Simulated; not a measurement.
# 1T-SnS2 bilayer, AA: dipole of the cell against applied field, fitted and tested on a withheld row

System: 1T-SnS2 bilayer, AA, 4 S and 2 Sn in the cell. Cell as run: a = 3.667, b = 3.667, c = 26.778 Å, angles 90.0, 90.0, 120.0°, 6 atoms. From the study “1T-SnS2 bilayer (AA) in a perpendicular field”.

Method: plane-wave DFT, PBE-D3(BJ), built-in PAW; response to a field along the normal, atoms held. The program's warnings: xc potential rough in thin density. Semilocal functionals give gaps that are too small, and excitons are not included. Spin-orbit coupling is left out, which matters for the bands of elements this heavy.

Computed values, one withheld:

| applied field (V/Å) | dipole of the cell (e·Å) |
| --- | --- |
| -0.4 | -0.2510 |
| -0.3 | -0.1882 |
| -0.2 | -0.1254 |
| -0.1 | -0.0627 |
| -0.05 | -0.0313 |
| 0 | 0.0000 |
| 0.05 | 0.0313 |
| 0.1 | 0.0627 |
| 0.2 | 0.1254 |
| 0.3 | 0.1882 |
| 0.4 | ? |

Q: Fit the rows given and predict the dipole of the cell at applied field = 0.4 V/Å.

**Law.** In a weak field the induced dipole is proportional to the field, so the points should lie on a straight line whose intercept is the permanent dipole. In symbols, p = c0 + c1 F, with dipole of the cell in e·Å.

**Fit.** Least squares on 10 rows: the means are -0.04 for F and -0.0251 for the value; the sums about the means are Sxx = 0.429 and Sxy = 0.26911. So c1 = Sxy/Sxx = 0.627296 and c0 = -0.0251 − c1 × (-0.04) = -8.1585e-6.

| applied field (V/Å) | computed | fit | computed − fit |
| --- | --- | --- | --- |
| -0.4 | -0.2510 | -0.25093 | -0.00007 |
| -0.3 | -0.1882 | -0.18820 | 0.00000 |
| -0.2 | -0.1254 | -0.12547 | 0.00007 |
| -0.1 | -0.0627 | -0.06274 | 0.00004 |
| -0.05 | -0.0313 | -0.03137 | 0.00007 |
| 0 | 0.0000 | -0.00001 | 0.00001 |
| 0.05 | 0.0313 | 0.03136 | -0.00006 |
| 0.1 | 0.0627 | 0.06272 | -0.00002 |
| 0.2 | 0.1254 | 0.12545 | -0.00005 |
| 0.3 | 0.1882 | 0.18818 | 0.00002 |

The slope, 0.627 e Å²/V, is the response of the cell; times 14.40 eV Å it is a polarisability volume α of 9.03 Å³. Over the cell's area of 11.65 Å², 4πα/A = 9.75 Å, which in a slab model is d (1 − 1/ε).

**Prediction.** At applied field = 0.4 V/Å the law predicts 0.25091 e·Å. The computed value is 0.2510 e·Å, 0.00009 above the prediction (under 0.1 % of it). The row lies beyond the fitted rows, so this is an extrapolation. The miss is 1.9 times the rms residual of the fit, 0.00005.

Measured cost of this study's runs, whether or not they are used above (PBE-D3(BJ), SnS2, 6 atoms, k-mesh 18×18×1, cutoff 420 eV), all on 4 threads of Arm Neoverse V1, shared host:

| run | runs | wall time |
| --- | --- | --- |
| SCF, bands and DOS | 1 | 20 s |
| SCF and bands | 10 | 20 to 21 s each |

[Hosts, paths, dates, database ids (printed as entryN), source tags and the programs' standing remarks are cut or masked in the printed files.]

[Maps of the electrostatic potential energy from the program leave out the sawtooth potential of an applied field or a dipole correction, so their vacuum need not be flat; planar profiles and work functions include it.]
